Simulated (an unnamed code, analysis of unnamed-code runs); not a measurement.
# Zn3SbN3 (Cm), nudged elastic band: H transfer from N to N (q = +1), part 2 of 5

Wanted: path and barrier of a jump of H in Zn3SbN3 (Cm) at charge +1. The case: H transfer from N to N, in a cell of 56 host atoms with 1 H put in.

unnamed code; plane-wave PAW DFT, PBEsol; nudged elastic band between two relaxed defect structures at fixed charge in a uniform background.

So far: Set-up; Relaxation of the start point, charge +1.

## (3) Relaxation of the end point, charge +1

Level of this step: plane-wave PAW DFT, PBEsol; relaxation of all atoms of a defect supercell at fixed charge in a uniform background (unnamed code).

The end point is relaxed in the same cell and settings, so that the two energies compare. Atoms more than 3.2 Å from the middle of the hop start where the first relaxation left them, the nearer ones on or close to their ideal places, with small random displacements.

Input file qp1.end/input.yaml:

```yaml
crystal:
  lattice:
    - [6.75971426, -6.53433939, 0.00612541]
    - [6.75971426, 6.53433939, 0.00612541]
    - [-6.39637934, 0.0, 9.04065438]
  atoms:
    - { symbol: Zn, position: [0.17738352, 0.17950508, 0.44189179] }
    - { symbol: Zn, position: [0.34319894, 0.12155238, 0.24001245] }
    - { symbol: Zn, position: [0.12155238, 0.34319894, 0.24001245] }
    - { symbol: Sb, position: [0.46963901, 0.46963901, 0.50000293] }
    - { symbol: "N", position: [0.0258174, 0.29397815, 0.34979426] }
    - { symbol: "N", position: [0.29119428, 0.02645144, 0.35299817] }
    - { symbol: "N", position: [0.15126316, 0.15126316, 0.09434241] }
    - { symbol: Zn, position: [0.17744441, 0.1786822, 0.93933691] }
    - { symbol: Zn, position: [0.34038706, 0.12198757, 0.73956848] }
    - { symbol: Zn, position: [0.12127016, 0.34445959, 0.743494] }
    - { symbol: Sb, position: [0.47107281, 0.47111011, 0.99980685] }
    - { symbol: "N", position: [0.02702676, 0.29413123, 0.85085646] }
    - { symbol: "N", position: [0.29379743, 0.02922291, 0.85048507] }
    - { symbol: "N", position: [0.15103077, 0.15604016, 0.59644386] }
    - { symbol: Zn, position: [0.17872698, 0.68048609, 0.44276365] }
    - { symbol: Zn, position: [0.34319894, 0.62155238, 0.24001245] }
    - { symbol: Zn, position: [0.12047488, 0.84157686, 0.24168125] }
    - { symbol: Sb, position: [0.47211915, 0.97195221, 0.50288976] }
    - { symbol: "N", position: [0.03113162, 0.79839736, 0.35569125] }
    - { symbol: "N", position: [0.29398648, 0.52893677, 0.34957044] }
    - { symbol: "N", position: [0.15089326, 0.65201678, 0.09636798] }
    - { symbol: Zn, position: [0.17740142, 0.67890293, 0.94302314] }
    - { symbol: Zn, position: [0.34342311, 0.62256228, 0.74414715] }
    - { symbol: Zn, position: [0.1225868, 0.84254586, 0.74260779] }
    - { symbol: Sb, position: [0.47008139, 0.97069374, 1.00018403] }
    - { symbol: "N", position: [0.02772197, 0.79215036, 0.85013115] }
    - { symbol: "N", position: [0.29314382, 0.52986542, 0.85258895] }
    - { symbol: "N", position: [0.15542735, 0.6531822, 0.59740963] }
    - { symbol: Zn, position: [0.68011802, 0.17768131, 0.43624495] }
    - { symbol: Zn, position: [0.84953636, 0.10946816, 0.237107] }
    - { symbol: Zn, position: [0.62155238, 0.34319894, 0.24001245] }
    - { symbol: Sb, position: [0.9754506, 0.47173232, 0.50658879] }
    - { symbol: "N", position: [0.52893677, 0.29398648, 0.34957044] }
    - { symbol: "N", position: [0.79318716, 0.02633535, 0.34800488] }
    - { symbol: "N", position: [0.6614804, 0.139405, 0.0838475] }
    - { symbol: Zn, position: [0.67526231, 0.1706846, 0.92384283] }
    - { symbol: Zn, position: [0.84256076, 0.12022185, 0.73429506] }
    - { symbol: Zn, position: [0.62186305, 0.34250164, 0.73868756] }
    - { symbol: Sb, position: [0.96879275, 0.46967162, 1.00151798] }
    - { symbol: "N", position: [0.52631258, 0.29349749, 0.84662305] }
    - { symbol: "N", position: [0.79332152, 0.02233604, 0.84073816] }
    - { symbol: "N", position: [0.65154782, 0.15445517, 0.5907102] }
    - { symbol: Zn, position: [0.67849326, 0.67849326, 0.44043488] }
    - { symbol: Zn, position: [0.84534299, 0.63189564, 0.24100872] }
    - { symbol: Zn, position: [0.61980152, 0.8418101, 0.24099307] }
    - { symbol: Sb, position: [0.97045251, 0.97404911, 0.50424594] }
    - { symbol: "N", position: [0.52670658, 0.79294967, 0.35024341] }
    - { symbol: "N", position: [0.80298117, 0.54093922, 0.35900001] }
    - { symbol: "N", position: [0.65238083, 0.65436682, 0.09418876] }
    - { symbol: Zn, position: [0.6798793, 0.6803063, 0.94053629] }
    - { symbol: Zn, position: [0.84232652, 0.62002145, 0.74072278] }
    - { symbol: Zn, position: [0.61945889, 0.84036938, 0.73800486] }
    - { symbol: Sb, position: [0.96733526, 0.97019022, 0.99749028] }
    - { symbol: "N", position: [0.52796349, 0.7940136, 0.85001536] }
    - { symbol: "N", position: [0.79330461, 0.52804359, 0.85066578] }
    - { symbol: "N", position: [0.65126316, 0.65126316, 0.59434241] }
    - { symbol: H, position: [0.372911, 0.450541, 0.350058] }
total_charge: 1
basis:
  ecutwfc: 420
  xc_grid: 2
hamiltonian:
  xc: pbesol
kpoints:
  mp_grid: { grid: [1, 1, 1], shift: [0.25, 0.25, 0.25] }
scf:
  occupations: { method: fixed }
  max_iter: 120
output:
  forces: true
relax:
  f_tol: 0.02
  max_steps: 70
  random_displacement: { amplitude: 0.01, seed: 5154 }
```

Run with:

```
dft run input.yaml --threads 32 --pin off --max-ram 84787MiB --backend cuda --events-out ev --progress --plain --runs-dir out --max-vram 78GiB
```

Numbers of over 12 decimals in the logs are rounded to 6 here.

The log of the run:

```text
[...]
Crystal: 57 atoms, lattice volume = 799.168 Å³
Basis set: ecut = 420 eV, 15649 PW (Γ), exchange–correlation on 128×128×150 points (8 copies of the dense FFT grid, shifted against one another)
Bands: 321, of which v1, the nominal top of the filled ones, is band 264 counted from 1 (263 counted from 0)
Symmetry: 1 space group operations
k-points: 1
[...]
SCF iter   1: F=—  HF=-139108.135768 eV  |F-HF|=—  |Δ(HF+E_count)|=         —  Δρ=1.21e-2  dr2=1.30e0  ethr=1.77e-3  ⟨swp⟩=5.0  Hψ=1074  notcnv=0  defer=55
[...]
SCF iter   2: F=—  HF=-139107.815401 eV  |F-HF|=—  |Δ(HF+E_count)|=   3.20e-1  Δρ=2.77e-3  dr2=8.87e-2  ethr=2.47e-4  ⟨swp⟩=2.0  Hψ=578  notcnv=0  defer=55
[...]
SCF iter   8: F=-139107.784121 eV  HF=-139107.784127 eV  |F-HF|=5.46e-6  |Δ(HF+E_count)|=   1.63e-5  Δρ=2.99e-5  dr2=7.88e-6  ethr=1.89e-9  ⟨swp⟩=4.0  Hψ=1068  notcnv=0
SCF 1 converged in 8 iterations: F = -139107.784121 eV  dr2 = 7.88e-6
[...]
- { symbol: Zn, position: [0.178625, 0.678854, 0.438062] }
    - { symbol: Zn, position: [0.350580, 0.680231, 0.207623] }
[...]
- { symbol: Sb, position: [0.472611, 0.973872, 0.507904] }
    - { symbol: N, position: [0.027282, 0.791765, 0.349577] }
    - { symbol: N, position: [0.288498, 0.513624, 0.358285] }
[...]
- { symbol: Sb, position: [0.470586, 0.967355, 1.002985] }
[...]
- { symbol: Sb, position: [0.972809, 0.470686, 0.504395] }
[...]
- { symbol: Sb, position: [0.971471, 0.468607, 1.001596] }
[...]
- { symbol: Zn, position: [0.632869, 0.843813, 0.242386] }
    - { symbol: Sb, position: [0.974928, 0.968974, 0.505754] }
[...]
- { symbol: N, position: [0.655354, 0.650871, 0.095576] }
    - { symbol: Zn, position: [0.681165, 0.678391, 0.941883] }
    - { symbol: Zn, position: [0.841299, 0.618034, 0.739421] }
    - { symbol: Zn, position: [0.620915, 0.840868, 0.742191] }
    - { symbol: Sb, position: [0.971097, 0.965880, 0.999053] }
    - { symbol: N, position: [0.528882, 0.791815, 0.852077] }
    - { symbol: N, position: [0.794829, 0.526428, 0.851322] }
    - { symbol: N, position: [0.648460, 0.648818, 0.595508] }
    - { symbol: H, position: [0.333994, 0.510269, 0.286659] }
```

Wall time 8.4 s (1 × NVIDIA GB200 with 32 threads of Arm Neoverse V2, shared host); peak memory 1.3 GiB; 37 s of CPU time.

Relaxation path:

```tsv
step	energy less that of the first step (eV)	largest force component (eV/Å)
1	0.0000	10.7198
2	-2.5132	3.0507
3	-3.1321	1.1286
4	-3.3783	0.7793
5	-3.5480	0.4776
6	-3.6002	0.8330
7	-3.6506	0.2525
8	-3.7165	0.2490
9	-3.7229	1.2088
10	-3.7732	0.2741
11	-3.7781	0.2129
12	-3.7961	0.0906
13	-3.7959	0.0683
14	-3.7970	0.0059
```

Relaxation step 13 was tried and not accepted.

The atoms that moved most (Å, from the sites as typed, ahead of the random displacement):

```tsv
atom	dx	dy	dz	length
H57	0.547	0.644	-0.574	1.022
Zn16	0.655	0.334	-0.293	0.792
N20	-0.195	-0.065	0.078	0.220
Zn36	-0.065	0.004	0.186	0.197
N35	-0.078	0.120	0.126	0.191
N21	0.054	0.122	-0.101	0.167
Zn22	0.040	0.004	-0.161	0.166
Sb4	-0.076	-0.096	0.112	0.166
```

Neighbours of H57 at the end:

```tsv
atom	distance (Å)
N20	1.036
Zn16	2.153
Zn3	2.468
Sb4	2.523
Zn15	2.670
N33	2.830
N47	3.027
Zn43	3.040
N21	3.056
```

Read from the output:

* free energy: -139111.5811 eV
* r.m.s. move of the farther half of the atoms: 0.05621 Å
* largest move from the ideal geometry of this structure, a common shift of the far atoms taken out: 1.046 Å

The relaxation gained 3.797 eV and ended with a largest force component of 0.0059 eV/Å. The end lies within 1 meV of the start.

(Part 2 of 5 ends here.)

[Logs are printed without paths, hosts, clocks, repeated set-up lines and the standing remarks that a program may print on its own settings, such as how far it seeks lower states.]

[Hosts, paths, dates, database ids (printed as entryN), source tags and the programs' standing remarks are cut or masked in the printed files.]
